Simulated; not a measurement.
# Phonon-limited resistivity of CaAgB in the AlB2 type

The plan: relax CaAgB in the AlB2 type, check its phonons, and, if the lattice is stable, compute its Eliashberg function and ρ(T).

Main program and level: unnamed code; DFT LDA, scalar-relativistic, plane waves, PAW; PAW set soft_1.

The structure was built from a prototype and need not be the compound's stable phase.

### 1. The structure

It takes space group P-6m2 (No. 187, hexagonal). Conventional cell: a = 4.204 Å, b = 4.204 Å, c = 4.414 Å, α = 90.00°, β = 90.00°, γ = 120.00°. Nearest to Ca lie 6 Ag at 3.28 Å and 6 B at 3.28 Å. Nearest to B lie 3 Ag at 2.43 Å and 6 Ca at 3.28 Å. Nearest to Ag lie 3 B at 2.43 Å and 6 Ca at 3.28 Å. Farther neighbours are not listed.

As a file:

```cif
data_structure
_symmetry_space_group_name_H-M 'P-6m2'
_symmetry_Int_Tables_number 187
_cell_length_a 4.2035
_cell_length_b 4.2035
_cell_length_c 4.4137
_cell_angle_alpha 90.000
_cell_angle_beta 90.000
_cell_angle_gamma 120.000
_cell_volume 67.54
loop_
_atom_site_label
_atom_site_type_symbol
_atom_site_symmetry_multiplicity
_atom_site_Wyckoff_symbol
_atom_site_fract_x
_atom_site_fract_y
_atom_site_fract_z
_atom_site_occupancy
Ca1 Ca 1 a 0.00000 0.00000 0.00000 1
B1 B 1 d 0.33333 0.66667 0.50000 1
Ag1 Ag 1 f 0.66667 0.33333 0.50000 1
```

### 2. Rough relaxation

The start is far from rest, so a relaxation with loose thresholds does the first part.

input.yaml reads:

```yaml
crystal:
  lattice:
    - [4.20352, 0.0, 0.0]
    - [-2.10176, 3.64036, 0.0]
    - [0.0, 0.0, 4.4137]
  atoms:
    - { symbol: Ca, position: [0.0, 0.0, 0.0] }
    - { symbol: B, position: [0.33333333, 0.66666667, 0.5] }
    - { symbol: Ag, position: [0.66666667, 0.33333333, 0.5] }
kpoints:
  mp_grid: { grid: [6, 6, 4] }
hamiltonian:
  xc: lda
  pseudopotentials: { kind: paw, paw: { folder: soft_1 }, xc_functional: pbe }
scf:
  occupations: { method: gaussian, width: 0.1 }
output:
  forces: true
  stress: true
  eigenvalues: true
relax:
  adjacent_minimum: "off"
  f_tol: 0.05
  max_steps: 80
  cell: { stress_tol: 0.5 }
```

Started as:

```
$ dft run input.yaml --threads 4 --pin off --max-ram 12288MiB --backend cpu --events-out ev --progress --plain --runs-dir out
```

Numbers of over 12 decimals in the logs are rounded to 6 here.

What it wrote:

```text
The last accepted step is kept in <dir> (removed where the run ends without a failure and the disk answers)
Engine: dft, aarch64-unknown-linux-gnu
Pseudopotentials: kind: paw
Pseudopotential: Ca, paw, valence charge 10, recommended cutoff 420 eV (normal), soft_1/Ca.paw
Pseudopotential: B, paw, valence charge 3, recommended cutoff 420 eV (normal), soft_1/B.paw
Pseudopotential: Ag, paw, valence charge 19, recommended cutoff 420 eV (normal), soft_1/Ag.paw
Functional definition: SPW92
  exchange = slater_x
  correlation = pw_c
Crystal: 3 atoms, lattice volume = 67.540 Å³
Basis set: ecut = 420 eV, 1293 PW (Γ)
Bands: 20, of which v1, the nominal top of the filled ones, is band 16 counted from 1 (15 counted from 0)
Symmetry: 12 space group operations
Space group: P-6m2 (ITA 187), of the structure as read, at distance tolerance 4.1e-5 Å
k-points: 21 of 144 (time reversal used)
Non-local potential: Ca, projectors of the file, l = 0: 3, l = 1: 2, l = 2: 2
Non-local potential: B, projectors of the file, l = 0: 2, l = 1: 2, l = 2: 1
Non-local potential: Ag, projectors of the file, l = 0: 3, l = 1: 2, l = 2: 2, l = 3: 1
PAW form: soft (Blöchl's): semilocal exchange-correlation on the pseudo side does not see the compensation charge
PAW frozen core: Ca, regenerated for the run's functional, and the local potential with it (the file was generated under x = pbe(κ = 0.804, μ = 0.219515), c = pbe(β = 0.066725))
PAW frozen core: B, regenerated for the run's functional, and the local potential with it (the file was generated under x = pbe(κ = 0.804, μ = 0.219515), c = pbe(β = 0.066725))
PAW frozen core: Ag, regenerated for the run's functional, and the local potential with it (the file was generated under x = pbe(κ = 0.804, μ = 0.219515), c = pbe(β = 0.066725))
PAW one-centre angular grid: Ca, 110 points (default); XC on 64 Gauss nodes
PAW one-centre angular grid: B, 110 points (default); XC on 64 Gauss nodes
PAW one-centre angular grid: Ag, 590 points (default); XC on 64 Gauss nodes
Initial density: superposition of atomic densities (chi_scale 0.1, normalization cell, long waves kept (reshape's long-wave potential 0.00 eV rms))
Initial wavefunctions: pseudopotential atomic-orbital guess
Functional: x = slater, c = lda
SCF iter   1: F=—  HF=-9383.654117 eV  |F-HF|=—  |Δ(HF+E_count)|=         —  Δρ=1.82e-1  dr2=3.41e1  ethr=3.10e-3  ⟨swp⟩=6.2  Hψ=2212  notcnv=0
preconditioner: auto → Kerker (q_TF=auto, 2.409 Å⁻¹)  [metal: Δε(μ)=0.012 eV  Ē_g=4.015 eV  σ=0.100 eV  W_gap=0.07  n_scr=20 (ndim 8)  ℏωp=18.1 eV  f_vac=0.000  D(μ)=3.82/eV (n_scr^D=28)]
SCF iter   2: F=—  HF=-9380.124660 eV  |F-HF|=—  |Δ(HF+E_count)|=    3.53e0  Δρ=6.53e-2  dr2=5.41e0  ethr=3.10e-3  ⟨swp⟩=2.9  Hψ=1066  notcnv=0  defer=3
preconditioner: auto → Resta (q_TF=auto, 2.409 Å⁻¹)  ε∞=13.3  [insulator: Δε(μ)=0.194 eV  Ē_g=5.150 eV  σ=0.100 eV  W_gap=0.77  n_scr=20 (ndim 8)  ℏωp=18.1 eV  f_vac=0.000  D(μ)=1.57/eV (n_scr^D=8)  ε∞_Penn≈13.3]
SCF iter   3: F=—  HF=-9379.284295 eV  |F-HF|=—  |Δ(HF+E_count)|=   8.40e-1  Δρ=2.33e-2  dr2=8.68e-1  ethr=3.10e-3  ⟨swp⟩=2.2  Hψ=797  notcnv=0  defer=3
SCF iter   4: F=—  HF=-9379.074938 eV  |F-HF|=—  |Δ(HF+E_count)|=   2.09e-1  Δρ=5.34e-3  dr2=4.71e-2  ethr=2.71e-3  ⟨swp⟩=2.2  Hψ=665  notcnv=0  defer=4
SCF iter   5: F=—  HF=-9379.064500 eV  |F-HF|=—  |Δ(HF+E_count)|=   1.04e-2  Δρ=1.51e-3  dr2=1.86e-3  ethr=1.47e-4  ⟨swp⟩=2.0  Hψ=608  notcnv=0  defer=4
SCF iter   6: F=—  HF=-9379.064189 eV  |F-HF|=—  |Δ(HF+E_count)|=   3.11e-4  Δρ=3.35e-4  dr2=9.95e-5  ethr=5.80e-6  ⟨swp⟩=2.3  Hψ=735  notcnv=0  defer=4
SCF iter   7: F=—  HF=-9379.064181 eV  |F-HF|=—  |Δ(HF+E_count)|=   8.33e-6  Δρ=7.37e-5  dr2=4.84e-6  ethr=3.11e-7  ⟨swp⟩=2.1  Hψ=590  notcnv=0  defer=4
SCF iter   8: F=—  HF=-9379.064180 eV  |F-HF|=—  |Δ(HF+E_count)|=   4.65e-7  Δρ=1.47e-5  dr2=1.02e-7  ethr=1.51e-8  ⟨swp⟩=2.0  Hψ=645  notcnv=0  defer=4
SCF iter   9: F=-9379.064180 eV  HF=-9379.064180 eV  |F-HF|=9.39e-10  |Δ(HF+E_count)|=   1.46e-8  Δρ=2.42e-6  dr2=5.53e-9  ethr=3.13e-10  ⟨swp⟩=6.7  Hψ=1974  notcnv=0
SCF 1 converged in 9 iterations: F = -9379.064180 eV  dr2 = 5.53e-9
  greatest PAW one-centre occupation: 1.001 electrons in one spin orbital (limit 2), on the Ag atom at site 2 (counted from 0), in its partial waves of l = 0
relax step   1: F+E_penalty+E_count = -9379.06418049 eV  Δ(F+E_penalty+E_count) = +0.000e0 eV  max|allowed force component| = 8.018e-17 eV/Å  Δτ_max = 0.0000 Å  P = -13.249 GPa  Ω = 67.540 Å³  (9 SCF iters, dr2 threshold 1.00e-7 eV, accepted)
Crystal: 3 atoms, lattice volume = 58.728 Å³
Basis set: ecut = 420 eV, 1143 PW (Γ)
Initial density: handed on by an earlier stage of this run
Initial wavefunctions: those handed on with the density
iter 1 solved again at ethr=2.15e-3 eV; its pass at ethr=3.10e-3 eV (dr2=6.88e-1 eV) is discarded
SCF iter   1: F=—  HF=-9379.869586 eV  |F-HF|=—  |Δ(HF+E_count)|=         —  Δρ=2.68e-2  dr2=7.00e-1  ethr=2.15e-3  ⟨swp⟩=1.0  Hψ=2406  notcnv=0
preconditioner: auto → Resta (q_TF=auto, 2.466 Å⁻¹)  ε∞=4.9  [insulator: Δε(μ)=0.185 eV  Ē_g=11.505 eV  σ=0.100 eV  W_gap=0.73  n_scr=20 (ndim 8)  ℏωp=22.7 eV  f_vac=0.000  D(μ)=1.57/eV (n_scr^D=8)  ε∞_Penn≈4.9]
SCF iter   2: F=—  HF=-9379.722715 eV  |F-HF|=—  |Δ(HF+E_count)|=   1.47e-1  Δρ=1.18e-2  dr2=4.53e-2  ethr=2.15e-3  ⟨swp⟩=2.0  Hψ=671  notcnv=0
preconditioner: auto → Kerker (q_TF=auto, 2.466 Å⁻¹)  [metal: Δε(μ)=0.041 eV  Ē_g=11.829 eV  σ=0.100 eV  W_gap=0.22  n_scr=20 (ndim 8)  ℏωp=22.7 eV  f_vac=0.000  D(μ)=2.30/eV (n_scr^D=20)]
SCF iter   3: F=—  HF=-9379.712026 eV  |F-HF|=—  |Δ(HF+E_count)|=   1.07e-2  Δρ=4.05e-3  dr2=1.18e-2  ethr=1.42e-4  ⟨swp⟩=2.0  Hψ=916  notcnv=0  defer=1
SCF iter   4: F=—  HF=-9379.708140 eV  |F-HF|=—  |Δ(HF+E_count)|=   3.89e-3  Δρ=9.83e-4  dr2=9.08e-4  ethr=3.69e-5  ⟨swp⟩=2.5  Hψ=673  notcnv=0  defer=1
SCF iter   5: F=—  HF=-9379.707807 eV  |F-HF|=—  |Δ(HF+E_count)|=   3.33e-4  Δρ=2.16e-4  dr2=4.10e-5  ethr=2.84e-6  ⟨swp⟩=2.7  Hψ=711  notcnv=0  defer=1
SCF iter   6: F=—  HF=-9379.707804 eV  |F-HF|=—  |Δ(HF+E_count)|=   3.06e-6  Δρ=3.85e-5  dr2=1.13e-6  ethr=1.28e-7  ⟨swp⟩=2.3  Hψ=527  notcnv=0  defer=1
SCF iter   7: F=-9379.707803 eV  HF=-9379.707803 eV  |F-HF|=6.04e-8  |Δ(HF+E_count)|=   1.19e-7  Δρ=1.00e-5  dr2=1.01e-7  ethr=9.37e-10  ⟨swp⟩=6.5  Hψ=1854  notcnv=0
SCF 2 converged in 7 iterations: F = -9379.707803 eV  dr2 = 1.01e-7
relax step   2: F+E_penalty+E_count = -9379.70780342 eV  Δ(F+E_penalty+E_count) = -6.436e-1 eV  max|allowed force component| = 1.095e-16 eV/Å  Δτ_max = 0.0000 Å  P = -8.845 GPa  Ω = 58.728 Å³  energy of the carried Pulay correction = +1.760e-3 eV  (7 SCF iters, dr2 threshold 3.00e-7 eV, accepted)
Crystal: 3 atoms, lattice volume = 51.674 Å³
Basis set: ecut = 420 eV, 1009 PW (Γ)
iter 1 solved again at ethr=1.98e-3 eV; its pass at ethr=3.10e-3 eV (dr2=6.35e-1 eV) is discarded
SCF iter   1: F=—  HF=-9380.098383 eV  |F-HF|=—  |Δ(HF+E_count)|=         —  Δρ=2.83e-2  dr2=6.44e-1  ethr=1.98e-3  ⟨swp⟩=1.0  Hψ=2406  notcnv=0
preconditioner: auto → Kerker (q_TF=auto, 2.519 Å⁻¹)  [metal: Δε(μ)=0.059 eV  Ē_g=11.940 eV  σ=0.100 eV  W_gap=0.32  n_scr=20 (ndim 8)  ℏωp=24.2 eV  f_vac=0.000  D(μ)=2.24/eV (n_scr^D=20)]
SCF iter   2: F=—  HF=-9379.957564 eV  |F-HF|=—  |Δ(HF+E_count)|=   1.41e-1  Δρ=8.81e-3  dr2=3.72e-2  ethr=1.98e-3  ⟨swp⟩=2.0  Hψ=658  notcnv=0
preconditioner: auto → Resta (q_TF=auto, 2.519 Å⁻¹)  ε∞=5.0  [insulator: Δε(μ)=0.101 eV  Ē_g=12.162 eV  σ=0.100 eV  W_gap=0.51  n_scr=20 (ndim 8)  ℏωp=24.2 eV  f_vac=0.000  D(μ)=1.86/eV (n_scr^D=20)  ε∞_Penn≈5.0]
SCF iter   3: F=—  HF=-9379.946611 eV  |F-HF|=—  |Δ(HF+E_count)|=   1.10e-2  Δρ=4.09e-3  dr2=9.04e-3  ethr=1.16e-4  ⟨swp⟩=2.0  Hψ=855  notcnv=0
SCF iter   4: F=—  HF=-9379.944110 eV  |F-HF|=—  |Δ(HF+E_count)|=   2.50e-3  Δρ=8.82e-4  dr2=2.91e-4  ethr=2.82e-5  ⟨swp⟩=2.4  Hψ=636  notcnv=0  defer=2
SCF iter   5: F=—  HF=-9379.944057 eV  |F-HF|=—  |Δ(HF+E_count)|=   5.26e-5  Δρ=1.23e-4  dr2=9.87e-6  ethr=9.10e-7  ⟨swp⟩=2.3  Hψ=718  notcnv=0  defer=2
SCF iter   6: F=—  HF=-9379.944056 eV  |F-HF|=—  |Δ(HF+E_count)|=   1.49e-6  Δρ=4.48e-5  dr2=1.04e-6  ethr=3.08e-8  ⟨swp⟩=2.0  Hψ=580  notcnv=0  defer=2
SCF iter   7: F=-9379.944056 eV  HF=-9379.944056 eV  |F-HF|=5.28e-8  |Δ(HF+E_count)|=   7.80e-8  Δρ=1.10e-5  dr2=7.93e-8  ethr=9.37e-10  ⟨swp⟩=6.0  Hψ=1753  notcnv=0
SCF 3 converged in 7 iterations: F = -9379.944056 eV  dr2 = 7.93e-8
relax step   3: F+E_penalty+E_count = -9379.94405566 eV  Δ(F+E_penalty+E_count) = -2.363e-1 eV  max|allowed force component| = 1.542e-16 eV/Å  Δτ_max = 0.0000 Å  P = +0.324 GPa  Ω = 51.674 Å³  energy of the carried Pulay correction = +3.361e-3 eV  (7 SCF iters, dr2 threshold 3.00e-7 eV, accepted)
Initial wavefunctions: pseudopotential atomic-orbital guess (no wavefunctions were taken with the density)
iter 1 solved again at ethr=1.21e-6 eV; its pass at ethr=3.10e-3 eV (dr2=3.86e-4 eV) is discarded
SCF iter   1: F=—  HF=-9379.941641 eV  |F-HF|=—  |Δ(HF+E_count)|=         —  Δρ=2.66e-4  dr2=4.77e-6  ethr=1.21e-6  ⟨swp⟩=2.8  Hψ=2973  notcnv=0
preconditioner: auto → Kerker (q_TF=auto, 2.519 Å⁻¹)  [metal: Δε(μ)=0.099 eV  Ē_g=12.240 eV  σ=0.100 eV  W_gap=0.49  n_scr=20 (ndim 8)  ℏωp=24.2 eV  f_vac=0.000  D(μ)=1.79/eV (n_scr^D=20)]
SCF iter   2: F=—  HF=-9379.941639 eV  |F-HF|=—  |Δ(HF+E_count)|=   1.27e-6  Δρ=1.36e-4  dr2=1.35e-6  ethr=1.49e-8  ⟨swp⟩=2.1  Hψ=704  notcnv=0
SCF iter   3: F=—  HF=-9379.941635 eV  |F-HF|=—  |Δ(HF+E_count)|=   4.65e-6  Δρ=3.06e-5  dr2=1.17e-7  ethr=4.22e-9  ⟨swp⟩=2.3  Hψ=584  notcnv=0
SCF iter   4: F=—  HF=-9379.941635 eV  |F-HF|=—  |Δ(HF+E_count)|=   2.41e-8  Δρ=2.89e-6  dr2=3.40e-9  ethr=3.66e-10  ⟨swp⟩=2.0  Hψ=696  notcnv=0
SCF iter   5: F=-9379.941635 eV  HF=-9379.941635 eV  |F-HF|=1.16e-10  |Δ(HF+E_count)|=  1.09e-10  Δρ=6.05e-7  dr2=2.54e-10  ethr=9.37e-12  ⟨swp⟩=4.0  Hψ=1300  notcnv=0
SCF 4 converged in 5 iterations: F = -9379.941635 eV  dr2 = 2.54e-10
relax step   4: F+E_penalty+E_count = -9379.94163481 eV  Δ(F+E_penalty+E_count) = +2.421e-3 eV  max|allowed force component| = 1.056e-16 eV/Å  Δτ_max = 0.0000 Å  P = +0.303 GPa  Ω = 51.674 Å³  stress off target by 3.80e-1 GPa  SCF on the basis re-selected at this cell (its energy is not comparable with the rows above)  (5 SCF iters)
basis re-selected at this cell: Δ(F+E_penalty+E_count) = +2.421e-3 eV, ΔP = -0.022 GPa vs the last step (what re-selecting the basis moved, of the pressure what is left beyond the Pulay correction that the steps carried, after the strain that the cell walked since its last selection, with what the two solves' SCF thresholds leave and, on support functions, any second-order correction that the steps lacked; it is no measure of the basis error at this ecutwfc). The dense FFT grid was sized anew with the basis: this SCF ran on 27×27×30 points, the steps before it on 30×30×30, so part of this shift can come from that change (see relax.cell in the input reference). [rest of the remark cut]
SCF converged after 5 iterations
Free energy (F): -9379.941635 eV
Harris-Foulkes:  -9379.941635 eV  (|F-HF|=1.16e-10)
Internal energy: -9379.932690 eV  (E = F + TS)
E sigma→0 (E₀):  -9379.937163 eV
Entropy (-TS):   -0.008944 eV (-2.981 meV/atom)
Fermi energy:    11.070484 eV
--- Per-component energies (eV) ---
  E_band       = -457.155126
  E_kinetic    = 765.962418
  E_local      = -3586.447362  (includes V_loc(G=0)·N_el)
  E_nonlocal   = 140.340828
  E_hartree    = 1597.867210
  E_xc         = -316.983994
  E_vxc        = -397.632757  (∫ρ·V_xc dr)
  E_paw        = -4716.333176  (= ΣΔE_a)
  E_vpaw       = -575.113425  (= ΣTr[D̂ρ^β])
  E_aug_tail   = 0.000363  (compensation charges beyond the density's cutoff)
  E_ewald      = -3265.392787
  E_core_change = 1.053808  (= ΣΔE_core)
  E_smearing   = -0.008944  (= −TS)
  E_closure    = -0.000000  (closes the sum)
  Σ components = -9379.941635   (vs F -9379.941635, Δ=0.00e0)
--- Forces (eV/Å), atoms counted from 1 ---
  atom   1  Ca    -0.00000000     0.00000000    -0.00000000
  atom   2  B     -0.00000000     0.00000000    -0.00000000
  atom   3  Ag     0.00000000    -0.00000000     0.00000000
  max |Σ_I F_I| component: 1.57e-16 eV/Å
--- Stress (GPa, compression-positive) ---
        0.379715       0.000000       0.000000
        0.000000       0.379715       0.000000
        0.000000       0.000000       0.148142
  P = ⅓ Tr σ = 0.3025 GPa (3.025 kbar)
--- Band table (eV; the first three rows and the last of 21) ---
  k-point 0: bands = [... 12 lower, 5.7424, 5.7424, 10.7595, 12.8457, 12.8853, 12.8853, 15.3477, 15.7273]
  k-point 1: bands = [... 12 lower, 5.7089, 5.7089, 9.0124, 13.3522, 13.3522, 13.9338, 15.1704, 15.1704]
  k-point 2: bands = [... 12 lower, 5.6707, 6.4098, 7.3048, 14.3826, 14.3826, 14.6338, 14.7193, 14.7193]
  k-point 20: bands = [... 12 lower, 5.5022, 7.7099, 7.7300, 9.2460, 10.8476, 11.5523, 16.1271, 16.4230]
--- Relaxed structure (3 steps of the walk, 3 accepted, 1 SCFs on fresh bases) ---
  F+E_penalty+E_count = -9379.94163481 eV   max|allowed force component| = 1.056e-16 eV/Å   (the final SCF, on the basis selected at the relaxed cell)
  cell:  # Å, volume = 51.6740 Å³
    - [3.790251, 0.0, 0.0]
    - [-1.895126, 3.282454, 0.0]
    - [0.0, 0.0, 4.153417]
  atoms:
    - { symbol: Ca, position: [0, 0, 0.0] }
    - { symbol: B, position: [0.333333, 0.666667, 0.5] }
    - { symbol: Ag, position: [0.666667, 0.333333, 0.5] }
```

Run time: 3 s. Hardware: 4 threads of Arm Neoverse V2, shared host; peak memory 0.36 GiB; 10 s of CPU time.

The steps of the relaxation:

```
step  energy less that of the first step (eV)  largest force component (eV/Å)  pressure (GPa)  volume (Å³)
   1                                   0.0000                          0.0000          -13.25        67.54
   2                                  -0.6436                          0.0000           -8.85        58.73
   3                                  -0.8799                          0.0000            0.32        51.67
  4*                                  -0.8775                          0.0000            0.30        51.67
```

Relaxation steps marked * repeat the geometry before them on a plane-wave basis chosen anew for their cell, so energy and pressure can jump there.

The run keeps the 12 symmetry operations that it works with, so distortions that break them were not tested.

```
conventional cell, symmetrised  before  after   change
                         a (Å)   4.204  3.790   -9.8 %
                         b (Å)   4.204  3.790   -9.8 %
                         c (Å)   4.414  4.153   -5.9 %
              volume (Å³/atom)   22.51  17.22  -23.5 %
```

The relaxed structure:

```xyz
3
Lattice="3.7903 0.0000 0.0000 -1.8951 3.2825 0.0000 0.0000 0.0000 4.1534" Properties=species:S:1:pos:R:3 pbc="T T T"
Ca    0.0000    0.0000    0.0000
B     0.0000    2.1883    2.0767
Ag    1.8951    1.0942    2.0767
```

This step gave:

```
pressure          : 0.3025 GPa
volume per atom   : 17.22 Å³/atom
metallic on mesh  : yes
gap on the k-mesh : 0 eV
```

The largest force is now zero by symmetry and the largest stress component 0.38 GPa.

### 3. Relaxation

Lattice constant and positions set the bands and the force constants, so the cell is relaxed first.

input.yaml, the sections that differ from step 2:

```yaml
crystal:
  lattice:
    - [3.790251042, 0.0, 0.0]
    - [-1.895125521, 3.2824536891, 0.0]
    - [0.0, 0.0, 4.1534166295]
  atoms:
    - { symbol: Ca, position: [0.0, 0.0, 0.0] }
    - { symbol: B, position: [0.3333333333, 0.6666666667, 0.5] }
    - { symbol: Ag, position: [0.6666666667, 0.3333333333, 0.5] }
kpoints:
  mp_grid: { grid: [9, 9, 8] }
relax:
  adjacent_minimum: "off"
  f_tol: 0.005
  max_steps: 80
  cell: { stress_tol: 0.05 }
# hamiltonian, scf, output: as in step 2
```

What it wrote:

```text
[the first part of the log is left out]
  E_paw        = -4716.350323  (= ΣΔE_a)
  E_vpaw       = -575.120048  (= ΣTr[D̂ρ^β])
  E_aug_tail   = 0.000365  (compensation charges beyond the density's cutoff)
  E_ewald      = -3273.351107
  E_core_change = 1.053808  (= ΣΔE_core)
  E_smearing   = -0.004830  (= −TS)
  E_closure    = 0.000000  (closes the sum)
  Σ components = -9379.923461   (vs F -9379.923461, Δ=0.00e0)
[...]
--- Stress (GPa, compression-positive) ---
        0.005088       0.000000       0.000000
        0.000000       0.005088       0.000000
        0.000000       0.000000       0.024365
  P = ⅓ Tr σ = 0.0115 GPa (0.115 kbar)
--- Band table (eV; the first three rows and the last of 60) ---
[...]
--- Relaxed structure (4 steps of the walk, 4 accepted, 1 SCFs on fresh bases) ---
[...]
cell:  # Å, volume = 51.5087 Å³
    - [3.828915, 0.0, 0.0]
    - [-1.914458, 3.315938, 0.0]
    - [0.0, 0.0, 4.056940]
  atoms:
    - { symbol: Ca, position: [0, 0, 0.0] }
    - { symbol: B, position: [0.333333, 0.666667, 0.5] }
    - { symbol: Ag, position: [0.666667, 0.333333, 0.5] }
```

The job ended after 7.3 s (4 threads; peak memory 0.41 GiB; 27 s of CPU time).

Step by step:

```
step  energy less that of the first step (eV)  largest force component (eV/Å)  pressure (GPa)  volume (Å³)
   1                                   0.0000                          0.0000            0.36        51.67
   2                                  -0.0037                          0.0000            0.39        51.49
   3                                  -0.0047                          0.0000           -0.55        51.88
   4                                  -0.0054                          0.0000            0.01        51.51
   5                                  -0.0055                          0.0000            0.01        51.51
```

The log counts 1 steps on a newly chosen plane-wave basis, not all of them marked here; energy and pressure can jump at such steps.

```
conventional cell, symmetrised  before  after  change
                         a (Å)   3.790  3.829  +1.0 %
                         b (Å)   3.790  3.829  +1.0 %
                         c (Å)   4.153  4.057  -2.3 %
              volume (Å³/atom)   17.22  17.17  -0.3 %
```

The relaxed structure:

```xyz
3
Lattice="3.8289 0.0000 0.0000 -1.9145 3.3159 0.0000 0.0000 0.0000 4.0569" Properties=species:S:1:pos:R:3 pbc="T T T"
Ca    0.0000    0.0000    0.0000
B     0.0000    2.2106    2.0285
Ag    1.9145    1.1053    2.0285
```

This step gave:

- pressure: 0.01151 GPa
- volume per atom: 17.17 Å³/atom

The largest force is now zero by symmetry and the largest stress component 0.024 GPa.

(Continued in part 2 of 4.)

[Logs are printed without paths, hosts, clocks, repeated set-up lines and the standing remarks that a program may print on its own settings, such as how far it seeks lower states.]

[Hosts, paths, dates, database ids (printed as entryN), source tags and the programs' standing remarks are cut or masked in the printed files.]
